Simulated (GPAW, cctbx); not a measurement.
# Bonding in Mg3RuS as X-rays see it

Aim: compute the bonding part of the density of Mg3RuS, find which reflections carry it, and see how it biases an ordinary refinement.

The cell comes from substitution in a known structure type and wasn't matched to any measured phase. All numbers below are calculated.

## Step 1: Find the equilibrium geometry

The density hangs on the geometry, so cell and atoms are relaxed first, with the symmetry held. The cutoff is set higher than for the density because stress converges slowly with plane waves.

Settings: GPAW 26.7.0, PBE, 570 eV, 4×4×4 k-points, Fermi–Dirac width 0.1 eV, BFGS to 0.03 eV/Å.

```text
cell
1.0
     4.380000000    0.000000000    0.000000000
     0.000000000    4.380000000    0.000000000
     0.000000000    0.000000000    4.380000000
Ru S Mg
1 1 3
Direct
0.000000000 0.000000000 0.000000000
0.500000000 0.500000000 0.500000000
0.500000000 0.500000000 0.000000000
0.500000000 0.000000000 0.500000000
0.000000000 0.500000000 0.500000000
```

```console
$ OMP_NUM_THREADS=1 mpirun -n 4 gpaw python run.py > gpaw.log
```

```text
BFGS:    0      -16.170995        1.829883
BFGS:    1      -16.309108        1.657781
BFGS:    2      -16.856181        0.767006
BFGS:    3      -17.032437        0.123938
BFGS:    4      -17.038733        0.012077
cell  4.6790 4.6790 4.6790  90.00 90.00 90.00
volume 102.438 A^3, largest force 0.000 eV/A, largest stress 0.09 GPa
```

The cell moved far, while the k-mesh and basis were chosen for the start, so the final shape may be somewhat biased.

After 4 steps the volume has changed by +21.9 % and the energy by -0.868 eV; the largest stress left is 0.09 GPa. It took 66 s on 4 cores of Arm Neoverse N1 (shared host), peak memory 0.81 GiB.

Relaxed structure: Pm-3m (no. 221), a = 4.6790 Å, b = 4.6790 Å, c = 4.6790 Å, α = 90.00°, β = 90.00°, γ = 90.00°.

```
atom  mult.    x    y    z
 Ru1      1    0    0    0
  S1      1  1/2  1/2  1/2
 Mg1      3  1/2  1/2    0
```

## Step 2: Density and charge transfer

X-rays see the whole electron density, so the PAW density is rebuilt with its core regions. Subtracting spherical free atoms from the same code cancels the cores and leaves the deformation density Δρ, the part due to bonding.

Settings: PBE, 450 eV, 5×5×5 k-points, Fermi–Dirac width 0.1 eV; primitive cell of 5 atoms.

```console
$ OMP_NUM_THREADS=1 mpirun -n 4 gpaw python run.py > gpaw.log
```

```text
|iter:   1|       0s |  -17.375339 | +0.10 |       |
|iter:   2|       1s |  -17.335408 | -1.67 | -1.32 |
|iter:   3|       2s |  -20.367307 | -0.87 | -1.35 |
...
|iter:   9|       8s |  -16.985804c| -5.46 | -3.13 |
|iter:  10|       9s |  -16.985834c| -6.32 | -3.91 |
|iter:  11|      10s |  -16.985839c| -7.71c| -4.68c|
```

```text
grid (48, 48, 48)  electrons 96.000  moved by bonding 1.133 e
deformation density beyond 0.5 A of the nuclei: max 0.211, min -0.434 e/A^3
atom        x       y       z   Voronoi charge  moment
Ru1    0.0000  0.0000  0.0000     -0.336       0.00
S 2    0.5000  0.5000  0.5000     -0.322       0.00
Mg3    0.5000  0.5000  0.0000      0.219       0.00
Mg4    0.5000  0.0000  0.5000      0.219       0.00
Mg5    0.0000  0.5000  0.5000      0.219       0.00
mean inner potential of superposed free atoms 13.800 V
total magnetic moment 0.000 muB
```

Deformation density in a plane through the shortest contact of the S atom at the origin, in 0.01 e/Å³ (clipped at ±99); x from -1.6 to 3.9 Å, y from 2.4 down to -2.4 Å:

```text
  1  -2  -4   0   .   .  -2  -4  -1   1   2   2   2   0  -3  -4
  1  -2  -4  -2   .   .  -4  -4  -1   1   2   2   1   0  -3  -5
  0  -1  -3  -4  -2  -3  -4  -3  -1   0   1   1   0   0  -2  -3
 -2  -1   0   2   4   3   1  -1  -1  -2  -2  -2  -2  -1  -1   0
 -3   0   3   5   7   7   5   2  -1  -4  -5  -4  -4  -2   1   4
 -3   2   6   3   .  -2   5   5   0  -4   0   .  -2  -2   4   6
 -2   4   8   0   .   .   4   7   1  -1   .   .   0  -1   6   7
 -3   2   6   3   .  -2   5   5   0  -4   0   .  -2  -2   4   6
 -3   0   3   5   7   7   5   2  -1  -4  -5  -4  -4  -2   1   4
 -2  -1   0   2   4   3   1  -1  -1  -2  -2  -2  -2  -1  -1   0
  0  -1  -3  -4  -2  -3  -4  -3  -1   0   1   1   0   0  -2  -3
  1  -2  -4  -2   .   .  -4  -4  -1   1   2   2   1   0  -3  -5
  1  -2  -4   0   .   .  -2  -4  -1   1   2   2   2   0  -3  -4
```

Atoms in or within 0.15 Å of the plane: S (0.0, 0.0), Mg (2.3, 0.0), Mg (0.0, 2.3), Mg (0.0, -2.3) Å. Dots mark points within about 0.45 Å of a nucleus; large values next to them are atomic features.

Ru gains most (-0.34 e) and Mg loses most (+0.22 e), which isn't the order of electronegativity: valence and coordination count too, and Voronoi cells cut space at the midplane whatever the atoms' sizes. Such charges fall far short of formal ones, since overlapping free atoms already put density on their neighbours. Along the shortest contact from the S atom at the map's origin, S–Mg at 2.34 Å, Δρ is +0.05 e/Å³ at the midpoint and highest, +0.08, 0.89 Å from S (points within 0.5 Å of a nucleus left out): little sits at the middle, as in a polar contact, whose build-up shifts to the more electronegative atom. At the midpoints of other shortest contacts it is +0.02 (Ru–Mg, 3.31 Å) and -0.01 (Mg–Mg, 3.31 Å) e/Å³. Point values carry grid noise of about 0.01 e/Å³. The run needed 11 iterations, 21 s.

## Step 3: From the density to structure factors

The Fourier components of Δρ, added to those of the free atoms, give the static X-ray structure factors; the Mott–Bethe relation turns them into the Fourier components V of the potential that fast electrons feel.

```text
static structure factors of the conventional cell: F in electrons, V (Mott-Bethe) in volts
   h  k  l      d  |F| table  |F| free   |F| DFT   change   |V| free  |V| DFT  change %
   0  1  0  4.6790    16.110    16.060    16.138    0.078     0.059    0.135    128.5
   0  1  1  3.3086    40.960    40.909    41.187    0.278     3.473    3.337     -3.9
   1  1  1  2.7014    51.261    51.181    50.638   -0.543     4.186    4.363      4.2
   0  2  0  2.3395    70.719    70.648    70.514   -0.133     6.209    6.241      0.5
   0  2  1  2.0925    14.559    14.527    14.393   -0.133     0.289    0.315      9.1
   1  2  1  1.9102    33.513    33.536    33.396   -0.140     2.361    2.384      1.0
   0  2  2  1.6543    61.017    60.951    60.950   -0.001     4.292    4.292      0.0
   1  2  2  1.5597    13.000    13.029    13.146    0.117     0.323    0.311     -3.9
   0  3  0  1.5597    13.000    13.029    12.864   -0.165     0.323    0.341      5.5
   0  3  1  1.4796    29.722    29.777    29.634   -0.143     1.785    1.799      0.8
   1  3  1  1.4108    39.446    39.385    39.476    0.091     2.192    2.184     -0.4
   2  2  2  1.3507    54.703    54.654    54.727    0.073     3.375    3.369     -0.2
   0  3  2  1.2977    11.909    11.977    11.999    0.021     0.303    0.302     -0.5
   1  3  2  1.2505    27.413    27.477    27.448   -0.029     1.436    1.438      0.1
```

The largest X-ray change is -0.54 e on 111, 1.1 % of |F|. For electrons V goes as (Z − F)/g², so a change of F counts against Z − F, which is small at low angle and wherever the atoms' terms cancel: |V| of 021 moves by +9.1 % (0.29 to 0.32 V) against -0.9 % in |F|. The tabulated Hartree–Fock atoms differ from the free DFT atoms by up to 0.08 e, so the choice of reference atom matters too.

## Step 4: The functional ladder

The same geometry is run with other functionals, to see whether the bonding signal is larger than the spread between approximations. Free atoms are LDA for LDA and PBE otherwise; meta-GGAs and hybrids keep PBE cores. Any other changed setting is in the row's label.

| run | ΔF 111 (e) | ΔF 011 (e) | ΔF 030 (e) | q(Ru) (e) | moved (e) | time |
| --- | --- | --- | --- | --- | --- | --- |
| PBE | -0.543 | +0.278 | -0.165 | -0.336 | 1.133 | 21 s |
| LDA | -0.522 | +0.284 | -0.159 | -0.346 | 1.088 | 19 s |
| SCAN | -0.580 | +0.295 | -0.228 | -0.380 | 1.370 | 2.4 min |

At the base's settings ΔF(111) spans -0.580 to -0.522 e, a spread of 11 % of the PBE value; over the three listed reflections the spread is at most 42 %, so the sign holds and the size hangs on the functional. Times are from shared hosts.

## Step 5: Refining ordinary atoms against data with bonding

Routine crystallography fits spherical atoms. To see the bias, intensities are simulated from tabulated atoms plus the DFT change ΔF, so that bonding alone can misfit (4728 reflections of the full sphere, merged to the counts below, to 0.45 Å, 1 % proportional noise plus counting noise, assumed isotropic U as listed, Δρ smeared by the mean U) and refined with cctbx over different ranges.

```
                    range  data      R1  GooF  U Ru1 (true 0.0029)  U S1 (true 0.0042)  U Mg1 (true 0.0045)  largest shift (Å)  Δρ max, min (e/Å³)
                 all data   158  0.0024  1.42               0.0029              0.0042               0.0045             0.0000         0.16, -0.30
 low resolution, d > 0.84    33  0.0032  2.30               0.0029              0.0042               0.0044             0.0000         0.09, -0.12
     high order, d < 0.75   114  0.0020  1.08               0.0029              0.0042               0.0045             0.0000         0.13, -0.19
occupancies free, d > 0.7    51  0.0029  2.03               0.0029              0.0041               0.0047             0.0000         0.11, -0.19
```

With all data GooF is 1.42, so the misfit of spherical atoms stands above the noise; the top residual peak lies 0.60 Å from Ru and 2.84 Å from Mg. No U is off by more than 3 s.u. at low resolution. Symmetry fixes every coordinate, so the shifts are zero by construction. With Ru1 held at 1 and the scale free, the other occupancies refine to S1 1.000(0.003) and Mg1 1.003(0.003), within three s.u. of full.

## Step 6: Answer

Bonding moves 1.13 e in the primitive cell of Mg3RuS and changes the structure factors of the conventional cell in the table above by at most 0.54 e (111, 1.1 %), and among reflections above 2 % of the strongest by up to 1.3 % (030). The shortest bond, S–Mg, has Δρ = +0.05 e/Å³ at its midpoint, low for a shared bond; with the charge transfer this is a polar contact. At the base's settings ΔF(111) spans -0.580 to -0.522 e, a spread of 11 % of the PBE value; over the three listed reflections the spread is at most 42 %, so the sign holds and the size hangs on the functional. With all data GooF is 1.42, so the misfit of spherical atoms stands above the noise. Limits: static density, frozen cores, no spin–orbit coupling.

[Outputs are excerpts: Python notices, other lines and further rows are left out; steps that failed or that the build refused (PBEsol, TPSS) are not shown.]

[Logs are printed without paths, hosts, clocks, repeated set-up lines and the standing remarks that a program may print on its own settings, such as how far it seeks lower states.]
